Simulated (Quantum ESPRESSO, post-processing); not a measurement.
# GaP/InP(110) interfaces: a series in the in-plane cubic lattice constant, part 3 of 3

Wanted: a table for GaP/InP(110) interfaces against the in-plane cubic lattice constant, and what can be fitted to it.

Quantum ESPRESSO 7.5; plane-wave DFT, LDA, GBRV ultrasoft pseudopotentials.

So far. Step 19 (Variable-cell relaxation, 5.818 Å):  The last row is no step: it is a fresh SCF in the final cell with a new plane-wave basis, +1 meV from the row before. Step 23 (Relaxing cell and ions, 5.893 Å):  The last row is no step: it is a fresh SCF in the final cell with a new plane-wave basis, -3 meV from the row before.

**24. Self-consistent run, 5.893 Å**

m7.first.bulk.in reads:

```
&control
  prefix = 'm7.first.bulk'
  outdir = './out'
  pseudo_dir = './pseudo'
  calculation = 'scf'
  tprnfor = .true.
/
&system
  ibrav = 0
  nat = 4
  ntyp = 2
  ecutwfc = 40
  ecutrho = 200
  occupations = 'smearing'
  smearing = 'fd'
  degauss = 0.002
  nbnd = 28
/
&electrons
  conv_thr = 1e-09
  mixing_beta = 0.4
  electron_maxstep = 120
/
ATOMIC_SPECIES
  Ga  69.7230  ga_lda_v1.4.uspp.F.UPF
  P   30.9738  p_lda_v1.5.uspp.F.UPF
CELL_PARAMETERS angstrom
  5.89300000000000 0.00000000000000 0.00000000000000
  0.00000000000000 4.16698026200000 0.00000000000000
  0.00000000000000 0.00000000000000 3.68836964200000
ATOMIC_POSITIONS crystal
  Ga  0.005024230900 0.000000000000 0.000000000000
  P   0.244975774800 0.500000000000 0.000000000000
  Ga  0.505024203000 0.500000000000 0.500000000000
  P   0.744975791300 0.000000000000 0.500000000000
K_POINTS automatic
  6 8 8 0 0 0
```

The run is started by

```sh
$ OMP_NUM_THREADS=1 mpirun -n 4 pw.x -nk 4 -in m7.first.bulk.in > m7.first.bulk.out
```

Wall time 42 s (4 MPI ranks of Arm Neoverse V1, shared host); peak memory 0.43 GiB.

Numbers from this step:

```
free energy                          : -11716.3433 eV
energy at zero smearing              : -11716.3432 eV
Fermi energy                         : 6.626 eV
valence top, on the run's zero       : 6.588 eV
conduction bottom, on the run's zero : 6.636 eV
gap by band count                    : 0.04755 eV
```

**25. Variable-cell relaxation, 5.893 Å**

System of this step: InP, held at a = 5.893 Å in the (110) plane. The structure is orthorhombic, space group Imm2 (No. 44). Conventional cell: a = 4.130 Å, b = 4.167 Å, c = 5.893 Å, α = 90.00°, β = 90.00°, γ = 90.00°. Nearest to In lie 4 P at 2.54 to 2.55 Å. Nearest to P lie 4 In at 2.54 to 2.55 Å. Farther neighbours are not listed.

m7.relax.in reads:

```
&control
  prefix = 'm7.relax'
  outdir = './out'
  pseudo_dir = './pseudo'
  nstep = 70
  forc_conv_thr = 0.0004
  calculation = 'vc-relax'
/
&system
  ibrav = 0
  nat = 4
  ntyp = 2
  ecutwfc = 48
  ecutrho = 240
  occupations = 'smearing'
  smearing = 'fd'
  degauss = 0.002
/
&electrons
  conv_thr = 1e-09
  mixing_beta = 0.4
  electron_maxstep = 120
/
&ions
/
&cell
  cell_dofree = 'z'
  press_conv_thr = 0.4
/
ATOMIC_SPECIES
  In  114.8180  in_lda_v1.4.uspp.F.UPF
  P   30.9738  p_lda_v1.5.uspp.F.UPF
CELL_PARAMETERS angstrom
  5.89300000000000 0.00000000000000 0.00000000000000
  0.00000000000000 4.16698026153232 0.00000000000000
  0.00000000000000 0.00000000000000 4.12989413720469
ATOMIC_POSITIONS crystal
  In  0.000000000000 0.000000000000 0.000000000000
  P   0.250000000000 0.500000000000 0.000000000000
  In  0.500000000000 0.500000000000 0.500000000000
  P   0.750000000000 0.000000000000 0.500000000000
K_POINTS automatic
  3 4 4 0 0 0
```

The run is started by

```sh
$ OMP_NUM_THREADS=1 mpirun -n 4 pw.x -nk 2 -in m7.relax.in > m7.relax.out
```

Wall time 58 s (4 MPI ranks); peak memory 0.39 GiB; 3.8 min of CPU time.

The steps of the relaxation:

| step | energy less that of the first step (eV) | largest force (eV/Å) | volume (Å³) |
| --- | --- | --- | --- |
| 1 | 0.0000 | 0.0655 | 101.41 |
| 2 | -0.0014 | 0.0586 | 101.23 |
| 3 | -0.0027 | 0.0491 | 101.03 |
| 4 | -0.0040 | 0.0314 | 100.73 |
| 5 | -0.0045 | 0.0061 | 100.37 |
| 6 | -0.0030 | 0.0061 | 100.37 |

| cell as run | before | after | change |
| --- | --- | --- | --- |
| a (Å) | 5.893 | 5.893 | +0.0 % |
| b (Å) | 4.167 | 4.167 | +0.0 % |
| c (Å) | 4.130 | 4.087 | -1.0 % |
| volume (Å³/atom) | 25.35 | 25.09 | -1.0 % |

Final coordinates:

```xyz
4
Lattice="5.8930 0.0000 0.0000 0.0000 4.1670 0.0000 0.0000 0.0000 4.0874" Properties=species:S:1:pos:R:3 pbc="T T T"
In    0.0091    0.0000    0.0000
P     1.4642    2.0835    0.0000
In    2.9556    2.0835    2.0437
P     4.4107    0.0000    2.0437
```

 The last row is no step: it is a fresh SCF in the final cell with a new plane-wave basis, +1 meV from the row before.

Read from the output:

| Property | Result |
| --- | --- |
| free energy | -4046.4301 eV |
| Fermi energy | 7.059 eV |

**26. SCF with pw.x, 5.893 Å**

m7.bulk.in reads:

```
&control
  prefix = 'm7.bulk'
  outdir = './out'
  pseudo_dir = './pseudo'
  calculation = 'scf'
  tprnfor = .true.
/
&system
  ibrav = 0
  nat = 4
  ntyp = 2
  ecutwfc = 40
  ecutrho = 200
  occupations = 'smearing'
  smearing = 'fd'
  degauss = 0.002
  nbnd = 22
/
&electrons
  conv_thr = 1e-09
  mixing_beta = 0.4
  electron_maxstep = 120
/
ATOMIC_SPECIES
  In  114.8180  in_lda_v1.4.uspp.F.UPF
  P   30.9738  p_lda_v1.5.uspp.F.UPF
CELL_PARAMETERS angstrom
  5.89300000000000 0.00000000000000 0.00000000000000
  0.00000000000000 4.16698026200000 0.00000000000000
  0.00000000000000 0.00000000000000 4.08744257900000
ATOMIC_POSITIONS crystal
  In  0.001540005900 0.000000000000 0.000000000000
  P   0.248459969300 0.500000000000 0.000000000000
  In  0.501540062100 0.500000000000 0.500000000000
  P   0.748459962700 0.000000000000 0.500000000000
K_POINTS automatic
  6 8 8 0 0 0
```

The run is started by

```sh
$ OMP_NUM_THREADS=1 mpirun -n 4 pw.x -nk 4 -in m7.bulk.in > m7.bulk.out
```

It took 31 s on 4 MPI ranks; peak memory 0.43 GiB; 2.1 min of CPU time.

This step gave:

```
free energy                          : -4046.4214 eV
Fermi energy                         : 7.048 eV
valence top, on the run's zero       : 6.851 eV
conduction bottom, on the run's zero : 7.238 eV
gap by band count                    : 0.3872 eV
```

**27. Self-consistent run, 5.893 Å**

System of this step: GaP/InP(110) superlattice, 6 + 6 layers, a = 5.893 Å in the plane. The cell holds 24 atoms: 6 Ga, 12 P and 6 In. Cell: a = 5.893 Å, b = 4.167 Å, c = 23.327 Å, α = 90.0°, β = 90.0°, γ = 90.0°. The structure's axis is c.

m7.scf.in reads:

```
&control
  prefix = 'm7.scf'
  outdir = './out'
  pseudo_dir = './pseudo'
  calculation = 'scf'
  tprnfor = .true.
/
&system
  ibrav = 0
  nat = 24
  ntyp = 3
  ecutwfc = 40
  ecutrho = 200
  occupations = 'smearing'
  smearing = 'fd'
  degauss = 0.002
/
&electrons
  conv_thr = 1e-08
  mixing_beta = 0.4
  electron_maxstep = 160
  mixing_mode = 'TF'
  mixing_ndim = 12
/
ATOMIC_SPECIES
  Ga  69.7230  ga_lda_v1.4.uspp.F.UPF
  P   30.9738  p_lda_v1.5.uspp.F.UPF
  In  114.8180  in_lda_v1.4.uspp.F.UPF
CELL_PARAMETERS angstrom
  5.89300000000000 0.00000000000000 0.00000000000000
  0.00000000000000 4.16698026200000 0.00000000000000
  0.00000000000000 0.00000000000000 23.32743666300000
ATOMIC_POSITIONS crystal
  Ga  0.005024230900 0.000000000000 0.000000000000
  P   0.244975774800 0.500000000000 0.000000000000
  Ga  0.505024203000 0.500000000000 0.079056471041
  P   0.744975791300 0.000000000000 0.079056471041
  Ga  0.005024230900 0.000000000000 0.158112942081
  P   0.244975774800 0.500000000000 0.158112942081
  Ga  0.505024203000 0.500000000000 0.237169413122
  P   0.744975791300 0.000000000000 0.237169413122
  Ga  0.005024230900 0.000000000000 0.316225884162
  P   0.244975774800 0.500000000000 0.316225884162
  Ga  0.505024203000 0.500000000000 0.395282355203
  P   0.744975791300 0.000000000000 0.395282355203
  In  0.001540005900 0.000000000000 0.474338826244
  P   0.248459969300 0.500000000000 0.474338826244
  In  0.501540062100 0.500000000000 0.561949021870
  P   0.748459962700 0.000000000000 0.561949021870
  In  0.001540005900 0.000000000000 0.649559217496
  P   0.248459969300 0.500000000000 0.649559217496
  In  0.501540062100 0.500000000000 0.737169413122
  P   0.748459962700 0.000000000000 0.737169413122
  In  0.001540005900 0.000000000000 0.824779608748
  P   0.248459969300 0.500000000000 0.824779608748
  In  0.501540062100 0.500000000000 0.912389804374
  P   0.748459962700 0.000000000000 0.912389804374
K_POINTS automatic
  4 6 1 0 0 0
```

The run is started by

```sh
$ OMP_NUM_THREADS=1 mpirun -n 4 pw.x -nk 2 -in m7.scf.in > m7.scf.out
```

Run time: 14 min. Hardware: 4 MPI ranks; peak memory 1.7 GiB.

This step gave:

| Quantity | Value |
| --- | --- |
| free energy | -47288.0818 eV |
| energy at zero smearing | -47288.0807 eV |
| Fermi energy | 6.797 eV |

**28. The line-up**

Numbers from this step:

```
mean potential in the stack, first crystal                       : 2.875 eV
valence top over the bulk's mean potential, first crystal        : 3.915 eV
conduction bottom over the bulk's mean potential, first crystal  : 3.963 eV
slope of the running mean in the stack, first crystal            : -0.004427 eV/Å
period along the stack, first crystal                            : 3.688 Å
mean potential in the stack, second crystal                      : 2.153 eV
valence top over the bulk's mean potential, second crystal       : 4.514 eV
conduction bottom over the bulk's mean potential, second crystal : 4.901 eV
slope of the running mean in the stack, second crystal           : 0.003673 eV/Å
period along the stack, second crystal                           : 4.087 Å
```

**29. The series side by side**

The series in one table:

| the in-plane cubic lattice constant | valence offset (eV) | conduction offset (eV) | gap of the second crystal on the mesh (eV) | period of the second crystal (Å) |
| --- | --- | --- | --- | --- |
| 5.371 Å | - | - | -0.307 | 4.43 |
| 5.445 Å | 0.6608 | -0.633 | 0.07641 | 4.373 |
| 5.52 Å | 0.5202 | -0.2883 | 0.3478 | 4.305 |
| 5.594 Å | 0.3396 | -0.09956 | 0.4839 | 4.255 |
| 5.669 Å | 0.1669 | 0.004895 | 0.5447 | 4.208 |
| 5.744 Å | 0.007317 | 0.1302 | 0.5683 | 4.163 |
| 5.818 Å | -0.1333 | 0.2483 | 0.5549 | 4.124 |
| 5.893 Å | -0.1235 | 0.2162 | 0.3872 | 4.087 |

**30. A check by hand**

For the member at 5.893: valence offset = (4.514 + 2.153) − (3.915 + 2.875) = -0.123 eV, each valence top over its crystal's mean potential plus that mean in the stack.

A least-squares line through the valence offset has a slope of -1.91 eV per unit of the series and misses single members by up to 0.099 eV.

**31. What came out**

```yaml
valence_offset_at_5p445_a_and_at_5p893_a: 0.66, -0.12 eV
conduction_offset_at_5p445_a_and_at_5p893_a: -0.63, 0.22 eV
gap_of_the_second_crystal_on_the_mesh_at_5p371_a_and_at_5p893_a: -0.31, 0.39 eV
period_of_the_second_crystal_at_5p371_a_and_at_5p893_a: 4.43, 4.09 Å
```

In words: The series holds 8 members (LDA, GBRV ultrasoft). From 5.445 Å to 5.893 Å the valence offset goes from 0.66 to -0.12 eV, not quite steadily. From 5.445 Å to 5.893 Å the conduction offset goes from -0.63 to 0.22 eV by way of 0.25 at 5.818 Å. From 5.371 Å to 5.893 Å the gap of the second crystal on the mesh goes from -0.31 to 0.39 eV by way of 0.57 at 5.744 Å. From 5.371 Å to 5.893 Å the period of the second crystal falls from 4.43 to 4.09 Å. Offsets are left blank where the second crystal has no gap at this level, since edges by band count mean nothing there. Interfaces are abrupt and unrelaxed; gaps of this level are too small; no spin-orbit coupling; edges are those of the mesh; strain splits the edges.

[Logs are printed without paths, hosts, clocks, repeated set-up lines and the standing remarks that a program may print on its own settings, such as how far it seeks lower states.]

[Hosts, paths, dates, database ids (printed as entryN), source tags and the programs' standing remarks are cut or masked in the printed files.]

[Maps of the electrostatic potential energy from the unnamed code leave out the sawtooth potential of an applied field or a dipole correction, so their vacuum need not be flat; planar profiles and work functions include it.]
